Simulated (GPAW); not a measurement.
**1T-PbSTe monolayer in an electric field**

The cell holds 3 atoms: 1 Te, 1 Pb and 1 S. Cell: a = 3.810 Å, b = 3.810 Å, c = 20.050 Å, α = 90.0°, β = 90.0°, γ = 120.0°. Vacuum lies along c.

```yaml
method: GPAW, PAW setups; slab in vacuum (and 2 further levels or steps)
program: GPAW 26.7.0
settings_of_one_run: mode pw, cutoff 400 eV, PBE, k mesh (9, 9), fermi-dirac smearing, smearing width 0.05 eV, nbands 200, dipole on, probe 5.8 Å, vac 8 Å
cost: 9 runs, 18 min in all on 1 thread of Intel Xeon Platinum 8488C (Sapphire Rapids), shared host (the runs of this entry)
notes: The relaxation of atoms and cell ran in a fully periodic cell without the dipole layer, so the atoms of this polar layer felt a small spurious field. The layer’s cell and atoms come from the relaxation; spin-orbit coupling and temperature are left out.
work_function_upper_and_lower_face: 5.975 and 5.255 eV
dipole_along_the_normal: -0.0503 e Å
induced_dipole_per_field: 0.441 e Å per V/Å
out_of_plane_polarisability_per_area_alpha_eps_0_a: 6.35 Å
```

The field induces 0.441 e Å per V/Å, a polarisable thickness α/(ε0 A) of 6.35 Å beside 4.05 Å between the outermost nuclei. A perfect conductor would give the distance between its two image planes; a dielectric of thickness t gives t(1 - 1/ε). The two faces differ by 0.72 eV, the step that the slab's dipole makes (e p/(ε0 A) gives 0.72 eV), so the dipole layer is needed.

[Logs are printed without paths, hosts, clocks, repeated set-up lines and the standing remarks that a program may print on its own settings, such as how far it seeks lower states.]

[Hosts, paths, dates, database ids (printed as entryN), source tags and the programs' standing remarks are cut or masked in the printed files.]
